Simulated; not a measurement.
# 1T-TaS2 monolayer in a perpendicular field

What dipole does a perpendicular field induce in the 1T-TaS2 monolayer? A positive field points along +c.

Calculated with an electronic-structure code; plane-wave DFT, PBE-D3(BJ), built-in PAW.

Report form: the programs' logs are mostly left out.

## (1) Set-up

The cell holds 3 atoms: 2 S and 1 Ta. Its edges and angles: a = 3.340 Å, b = 3.340 Å, c = 37.988 Å, α = 90.0°, β = 90.0°, γ = 120.0°. Vacuum lies along c.

Coordinates:

```cif
data_structure
_symmetry_space_group_name_H-M 'P 1'
_symmetry_Int_Tables_number 1
_cell_length_a 3.3400
_cell_length_b 3.3400
_cell_length_c 37.9880
_cell_angle_alpha 90.000
_cell_angle_beta 90.000
_cell_angle_gamma 120.000
_cell_volume 367.00
loop_
_atom_site_label
_atom_site_type_symbol
_atom_site_fract_x
_atom_site_fract_y
_atom_site_fract_z
_atom_site_occupancy
S1 S 0.66667 0.33333 0.45409 1
Ta2 Ta 0.00000 0.00000 0.50000 1
S3 S 0.33333 0.66667 0.54591 1
```

## (2) Relaxing the slab

The starting cell is a guess, so the in-plane lattice and the atoms are relaxed first, with the slab cut off from its images along the normal.

Contents of input.yaml:

```yaml
crystal:
  lattice:
    - [3.34, 0.0, 0.0]
    - [-1.67, 2.8925248486, 0.0]
    - [0.0, 0.0, 37.9879602423]
  atoms:
    - { symbol: S, position: [0.6666666667, 0.3333333333, 0.4540912408] }
    - { symbol: Ta, position: [0.0, 0.0, 0.5], spin: 1.0 }
    - { symbol: S, position: [0.3333333333, 0.6666666667, 0.5459087592] }
  periodic: [true, true, false]
magnetization:
  spin_polarized: true
kpoints:
  mp_grid: { grid: [12, 12, 1] }
hamiltonian:
  xc: pbe
  dispersion: d3bj
scf:
  occupations: { method: fermi_dirac, width: 0.05 }
  convergence: { dr2_threshold: 1.0e-09 }
relax:
  f_tol: 0.004
  max_steps: 90
  cell: {}
output:
  write_potential: true
  write_density: true
  volumetric_format: npy
```

Launch:

```console
$ dft run input.yaml --threads 4 --pin off --max-ram 6144MiB --backend cpu --events-out ev --progress --plain --runs-dir out
```

Wall time 10 s (4 threads of AMD EPYC 9R45, shared host); peak memory 0.84 GiB; 37 s of CPU time.

Step by step:

```
step  energy less that of the first step (eV)  largest force component (eV/Å)  volume (Å³)
   1                                   0.0000                          2.5856       367.00
   2                                  -0.5616                          0.0195       364.81
   3                                  -0.5631                          0.0140       367.90
   4                                  -0.5632                          0.0030       368.21
  5*                                  -0.5632                          0.0030       368.21
```

Relaxation steps marked * repeat the geometry before them on a plane-wave basis chosen anew for their cell, so energy and pressure can jump there.

Forces are held to the 12 operations that the run works with; a distortion that breaks them can't arise in this run.

```
cell as run  before  after  change
      a (Å)   3.340  3.345  +0.2 %
      b (Å)   3.340  3.345  +0.2 %
```

The atoms that moved most (Å, along periodic axes as changes of fractional coordinates times the final cell, across vacuum about the mean position):

```
atom     dx     dy      dz  length
  S1  0.000  0.000   0.204   0.204
  S3  0.000  0.000  -0.204   0.204
```

The relaxed structure:

```cif
data_structure
_symmetry_space_group_name_H-M 'P 1'
_symmetry_Int_Tables_number 1
_cell_length_a 3.3455
_cell_length_b 3.3455
_cell_length_c 37.9880
_cell_angle_alpha 90.000
_cell_angle_beta 90.000
_cell_angle_gamma 120.000
_cell_volume 368.21
loop_
_atom_site_label
_atom_site_type_symbol
_atom_site_fract_x
_atom_site_fract_y
_atom_site_fract_z
_atom_site_occupancy
S1 S 0.66667 0.33333 0.45945 1
Ta2 Ta 0.00000 0.00000 0.50000 1
S3 S 0.33333 0.66667 0.54055 1
```

This step gave:

| Property | Result |
| --- | --- |
| energy at zero smearing | -11740.3395 eV |

The lattice constant a goes from 3.340 to 3.345 Å.

## (3) Single point, field 0

A sawtooth potential applies the field, turning back in the middle of the vacuum. With the dipole correction the typed value is the field outside the slab. The induced dipole is small, so the SCF threshold is tight.

The cell differs from the one that the last finished run ended in (c 37.988 → 21.080 Å).

Contents of input.yaml:

```yaml
crystal:
  lattice:
    - [3.3454695955, 0.0, 0.0]
    - [-1.6727347977, 2.8972616573, 0.0]
    - [0.0, 0.0, 21.080463496]
  atoms:
    - { symbol: S, position: [0.6666666667, 0.3333333333, 0.4269355843] }
    - { symbol: Ta, position: [0.0, 0.0, 0.5] }
    - { symbol: S, position: [0.3333333333, 0.6666666667, 0.5730644157] }
kpoints:
  mp_grid: { grid: [18, 18, 1] }
  band_path:
    path: [[0, 0, 0], [0.5, 0, 0], [0.33333333, 0.33333333, 0], [0, 0, 0]]
    npoints: 16
hamiltonian:
  xc: pbe
  dispersion: d3bj
scf:
  occupations: { method: fermi_dirac, width: 0.05 }
  convergence: { dr2_threshold: 1.0e-10 }
efield:
  axis: 3
  dipole_correction: true
  ramp_position: 0.97
  ramp_width: 0.06
  amplitude: 0
output:
  dos: { projected: true, e_range: [-6, 5] }
  bader: true
  write_potential: true
  write_density: true
  volumetric_format: npy
  elf: true
```

Run time: 6.2 s. Hardware: 4 threads; peak memory 0.57 GiB.

This step gave:

```yaml
energy_at_zero_smearing: -11740.3427 eV
work_function_upper_face: 5.061 eV
dipole_along_the_normal: -1.83e-8 e·Å
```

Running mean over a fixed 2.8 Å (it still follows the layers) of the planar mean; the ramp of the sawtooth is left out. The electron's electrostatic potential energy less the Fermi level by z:

z (Å), electron's electrostatic potential energy less the Fermi level (eV) and a bar from the least value:
```
      3.0        5.1 ##############################
      3.5        5.1 ##############################
      4.0        5.1 ##############################
      4.5        5.1 ##############################
      5.0        5.1 ##############################
      5.5        5.1 ##############################
      6.0        5.0 ##############################
      6.5        4.9 ##############################
      7.0        4.3 #############################
      7.5        2.5 #########################
      8.0        0.3 #####################
      8.5       -2.0 ################
      9.0       -5.1 ##########
      9.5       -8.6 ###
     10.0      -10.1 
     10.5      -10.3 
     11.0      -10.2 
     11.5       -9.0 ##
     12.0       -5.7 #########
     12.5       -2.4 ###############
     13.0       -0.1 ####################
     13.5        2.2 ########################
     14.0        4.1 ############################
     14.5        4.9 ##############################
     15.0        5.0 ##############################
     15.5        5.1 ##############################
     16.0        5.1 ##############################
     16.5        5.1 ##############################
     17.0        5.1 ##############################
     17.5        5.1 ##############################
     18.0        5.1 ##############################
```

The density of states has structure finer than the step of the table below, so its rows give means over 0.2 eV, whole bins alone (the curve runs from -6 to 1.99 eV). Peaks (eV: height): -5.04: 6.24, -4.21: 6.17, -3.88: 11.9, -3.68: 7.57, -2.83: 11.4, 0.18: 3.20, 0.95: 2.49.

The density of states by energy, zero at the Fermi level; means over each step:

energy (eV), density of states (states/eV a cell) and a bar:
```
     -5.8        1.8 #######
     -5.6        1.5 #####
     -5.4        1.6 ######
     -5.2        3.1 ############
     -5.0        4.9 ####################
     -4.8        1.3 ####
     -4.6        0.9 ###
     -4.4        2.7 ###########
     -4.2        4.6 ###################
     -4.0        1.5 #####
     -3.8        7.1 ##############################
     -3.6        3.8 ###############
     -3.4        1.4 #####
     -3.2        1.5 ######
     -3.0        1.8 #######
     -2.8        4.3 ##################
     -2.6        2.1 ########
     -2.4        2.5 ##########
     -2.2        2.7 ##########
     -2.0        2.3 #########
     -1.8        1.0 ###
     -1.6        0.4 #
     -1.4        0.3 
     -1.2        0.3 
     -1.0        0.7 ##
     -0.8        0.9 ###
     -0.6        0.9 ###
     -0.4        1.0 ###
     -0.2        1.1 ####
      0.0        1.5 #####
      0.2        2.1 ########
      0.4        0.9 ###
      0.6        1.0 ###
      0.8        1.4 #####
      1.0        1.7 ######
      1.2        1.5 #####
      1.4        1.5 #####
      1.6        1.6 ######
      1.8        1.5 ######
```

Projected DOS per atom over height of the atomic layer and energy from the Fermi level. Layers: S Ta S from below.

Ten even steps from '0' (0.09 states/eV) to '9' (1.58 states/eV), each cell a mean:
```
060
060
161
040
050
070
030
020
000
000
202
717
515
717
313
888
767
666
212
969
232
333
```
Columns: height of the atomic layer (Å) from 9 to 12.1; rows upwards: energy from the Fermi level (eV) from -5.96 to 1.96.

Electronic bands along the path, in eV, zero at the Fermi level:

```
  point  band 9  band 10  band 11  band 12  band 13  band 14  band 15  band 16
      Γ   -3.79    -2.66    -0.69    -0.69     0.15     0.15     0.36     4.01
halfway   -4.11    -3.58    -2.14    -1.95    -0.53     1.64     1.68     3.56
      M   -4.35    -3.85    -2.83    -1.92    -1.13     2.57     3.14     4.58
halfway   -4.19    -3.86    -3.50    -2.90     0.09     2.27     2.60     3.87
      K   -5.26    -3.62    -3.62    -3.46     1.48     1.64     1.64     4.42
halfway   -4.52    -3.33    -3.17    -2.06     0.32     0.78     2.39     3.38
      Γ   -3.79    -2.66    -0.69    -0.69     0.15     0.15     0.36     4.01
```

ELF in the ca plane at fractional y = 0.000, with atoms of Ta within 0.2 Å of it. It is the smooth field of the valence electrons, not physical close to the nuclei.

Ten even steps from '0' (0.00) to '9' (0.78), each cell a mean:
```
00000000000000000001225857722210000000000000
00000000000000000124533687434431000000000000
00000000000000002468874222368875210000000000
00000000000000014799997423689998520000000000
00000000000000024799998534799998631000000000
00000000000000013589986322479986410000000000
00000000000000001246653465346653100000000000
00000000000000000012324888623310000000000000
00000000000000000001116714831100000000000000
```
Columns run along c (16.0 Å, from fractional 0.08 to 0.84 of the cell), rows up along a (3.3 Å). Atoms in or near the plane, at fractional coordinates: Ta at (0.50, 0.00).

Electrostatic potential energy in the ca plane at fractional y = 0.000, with atoms of Ta within 0.2 Å of it. With pseudopotentials it is smooth inside the atoms' cores, unlike the true potential.

Ten even steps from '0' (-37 eV) to '9' (4 eV), each cell a mean:
```
99999999999999999999872000058999999999999999
99999999999999999999985100378999999999999999
99999999999999999998887655788899999999999999
99999999999999999998788888887789999999999999
99999999999999999998778888887789999999999999
99999999999999999998888767788899999999999999
99999999999999999999886423578999999999999999
99999999999999999999973000168999999999999999
99999999999999999999862000058999999999999999
```
Columns run along c (16.0 Å, from fractional 0.08 to 0.84 of the cell; values clipped at the 3rd and 97th percentile), rows up along a (3.3 Å). Atoms in or near the plane, at fractional coordinates: Ta at (0.50, 0.00).

Valence density in the ca plane at fractional y = 0.000, with atoms of Ta within 0.2 Å of it. It is the smooth field of the valence electrons, not physical close to the nuclei.

Ten steps, logarithmic in the rise over the least value, from '0' (0.0 e/Å³) to '9' (4.3 e/Å³), each cell a mean:
```
00000000000000000012347999853211000000000000
00000000000000000123345898644321000000000000
00000000000000000124444555544432100000000000
00000000000000001234554434455542100000000000
00000000000000001235554433455542100000000000
00000000000000000234554444455432100000000000
00000000000000000123445677544331000000000000
00000000000000000012346999853321000000000000
00000000000000000012347999953210000000000000
```
Columns run along c (16.0 Å, from fractional 0.08 to 0.84 of the cell), rows up along a (3.3 Å). Atoms in or near the plane, at fractional coordinates: Ta at (0.50, 0.00).

The work function of the upper face is 5.06 eV.

## (4) Atoms held, field 0.1 V/Å

input.yaml, as its differences from that of step 3:

```diff
@@ -25,6 +25,4 @@
   ramp_width: 0.06
-  amplitude: 0
+  amplitude: 0.1
 output:
-  dos: { projected: true, e_range: [-6, 5] }
-  bader: true
   write_potential: true
@@ -32,2 +30 @@
   volumetric_format: npy
-  elf: true
```

It took 2.3 s on 4 threads; peak memory 0.54 GiB; 8.6 s of CPU time.

The dipole is 0.0268 e·Å.

## (5) Atoms held, field -0.1 V/Å

input.yaml, as its differences from that of step 4:

```diff
@@ -25,3 +25,3 @@
   ramp_width: 0.06
-  amplitude: 0.1
+  amplitude: -0.1
 output:
```

The job ended after 2.3 s (4 threads; peak memory 0.55 GiB).

The dipole is -0.0268 e·Å.

## (6) Atoms held, field 0.2 V/Å

input.yaml, as its differences from that of step 5:

```diff
@@ -25,3 +25,3 @@
   ramp_width: 0.06
-  amplitude: -0.1
+  amplitude: 0.2
 output:
```

Elapsed: 2.4 s, on 4 threads; peak memory 0.54 GiB; 8.8 s of CPU time.

The dipole is 0.0535 e·Å.

## (7) Atoms held, field -0.2 V/Å

input.yaml, as its differences from that of step 6:

```diff
@@ -25,3 +25,3 @@
   ramp_width: 0.06
-  amplitude: 0.2
+  amplitude: -0.2
 output:
```

It took 2.3 s on 4 threads; peak memory 0.54 GiB.

The dipole is -0.0535 e·Å.

## (8) Atoms held, field 0.35 V/Å

input.yaml, as its differences from that of step 7:

```diff
@@ -25,4 +25,6 @@
   ramp_width: 0.06
-  amplitude: -0.2
+  amplitude: 0.35
 output:
+  dos: { projected: true, e_range: [-6, 5] }
+  bader: true
   write_potential: true
@@ -30 +32,2 @@
   volumetric_format: npy
+  elf: true
```

Wall time 6.6 s (4 threads); peak memory 0.56 GiB.

The dipole is 0.0937 e·Å.

## (9) Response, atoms held

This step: plane-wave DFT, PBE-D3(BJ), built-in PAW; response to a field along the normal, atoms held.

The dipoles give the slope, and the difference of two potentials shows where the field is screened.

This step gave:

```
equivalent conductor thickness p/(ε₀AE) : 4.997 Å
distance between the outer atoms        : 3.080 Å
```

Table of dipole of the cell by applied field:

```
applied field (V/Å)  dipole of the cell (e·Å)
             -0.200                   -0.0535
             -0.100                   -0.0268
              0.000                         0
              0.100                    0.0268
              0.200                    0.0535
              0.350                    0.0937
```

Local field over the applied field, running mean. From the potentials at -0.1 and 0.1 V/Å; running mean over 2.5 Å. Table of local field over applied field by z:

z (Å), local field over applied field and a bar:
```
     4.10      1.000 ##############################
     4.39      0.999 ##############################
     4.83      0.998 ##############################
     5.12      0.997 ##############################
     5.56      0.991 ##############################
     5.86      0.982 #############################
     6.15      0.966 #############################
     6.59      0.919 ###########################
     6.88      0.863 ##########################
     7.17      0.785 #######################
     7.61      0.639 ###################
     7.91      0.535 ###############
     8.34      0.377 ##########
     8.64      0.277 #######
     8.93      0.193 #####
     9.37      0.107 ##
     9.66      0.077 #
     9.95      0.061 
    10.39      0.047 
    10.69      0.047 
    11.13      0.061 
    11.42      0.077 #
    11.71      0.107 ##
    12.15      0.193 #####
    12.44      0.277 #######
    12.74      0.377 ##########
    13.18      0.535 ###############
    13.47      0.639 ###################
    13.91      0.785 #######################
    14.20      0.863 ##########################
    14.49      0.919 ###########################
    14.93      0.966 #############################
    15.22      0.982 #############################
    15.52      0.991 ##############################
    15.96      0.997 ##############################
    16.25      0.998 ##############################
    16.69      0.999 ##############################
    16.98      1.000 ##############################
```

Electrons, planar mean, per unit field. Induced electron density against z:

```
z (Å)  induced electron density (e/Å³ per V/Å)
 4.10                                   1.2e-6
 4.39                                   2.4e-6
 4.83                                   6.9e-6
 5.12                                   1.4e-5
 5.56                                   4.0e-5
 5.86                                   7.8e-5
 6.15                                   1.5e-4
 6.59                                   3.9e-4
 6.88                                   7.1e-4
 7.17                                  0.00126
 7.61                                  0.00261
 7.91                                  0.00357
 8.34                                  0.00328
 8.64                                  0.00166
 8.93                                   7.0e-4
 9.37                                   7.4e-4
 9.66                                  -1.8e-5
 9.95                                  -7.7e-4
10.39                                  -3.4e-4
10.69                                   3.4e-4
11.13                                   7.7e-4
11.42                                   1.8e-5
11.71                                  -7.4e-4
12.15                                  -7.0e-4
12.44                                 -0.00166
12.74                                 -0.00328
13.18                                 -0.00357
13.47                                 -0.00261
13.91                                 -0.00126
14.20                                  -7.1e-4
14.49                                  -3.9e-4
14.93                                  -1.5e-4
15.22                                  -7.8e-5
15.52                                  -4.0e-5
15.96                                  -1.4e-5
16.25                                  -6.9e-6
16.69                                  -2.4e-6
16.98                                  -1.2e-6
```

By hand: between -0.1 and 0.1 V/Å the dipole changes by 0.05353 e·Å, a slope of 0.2676 e·Å²/V. A perfect conductor of thickness t has p = ε₀AEt, so t = 180.95 × 0.2676 / 9.693 = 5.00 Å (e/ε₀ = 180.95 V·Å, A in Å²).

The induced dipole is that of a conductor 5.00 Å thick.

## (10) Relaxing in the field, field 0.1 V/Å

This step: plane-wave DFT, PBE-D3(BJ), built-in PAW.

Now the atoms may follow the field. A weak field makes forces of meV/Å to tens of meV/Å, so the force tolerance is set well below the usual one.

input.yaml, the sections that differ from step 8:

```yaml
kpoints:
  mp_grid: { grid: [12, 12, 1] }
efield:
  axis: 3
  dipole_correction: true
  ramp_position: 0.97
  ramp_width: 0.06
  amplitude: 0.1
relax:
  f_tol: 0.001
  max_steps: 60
output:
  write_potential: true
  write_density: true
  volumetric_format: npy
# crystal, hamiltonian, scf: as in step 8
```

Wall time 1.9 s (4 threads); peak memory 0.51 GiB; 6.8 s of CPU time.

Hardly anything moved in the relaxation; the energy changed by under 0.2 meV an atom.

Numbers from this step:

```
energy at zero smearing : -11740.3419 eV
dipole along the normal : 0.02690 e·Å
```

The relaxation took 3 steps and lowered the energy by 6.9e-6 eV; the largest force on the free atoms ends at 2.0e-4 eV/Å.

The dipole is 0.0269 e·Å.

## (11) Field on, atoms free, field -0.1 V/Å

The opposite sign, again from the field-free geometry; the difference of the two cancels what relaxes without a field.

input.yaml, as its differences from that of step 10:

```diff
@@ -22,3 +22,3 @@
   ramp_width: 0.06
-  amplitude: 0.1
+  amplitude: -0.1
 relax:
```

It took 2 s on 4 threads; peak memory 0.51 GiB.

No atom moved by 0.005 Å in the relaxation.

This step gave:

```
dipole along the normal : -0.02690 e·Å
```

The relaxation took 3 steps and lowered the energy by 6.9e-6 eV; the largest force on the free atoms ends at 2.0e-4 eV/Å.

The dipole is -0.0269 e·Å.

(Part 1 of 2 ends here.)

[Logs are printed without paths, hosts, clocks, repeated set-up lines and the standing remarks that a program may print on its own settings, such as how far it seeks lower states.]

[Hosts, paths, dates, database ids (printed as entryN), source tags and the programs' standing remarks are cut or masked in the printed files.]

[Maps of the electrostatic potential energy from the program leave out the sawtooth potential of an applied field or a dipole correction, so their vacuum need not be flat; planar profiles and work functions include it.]
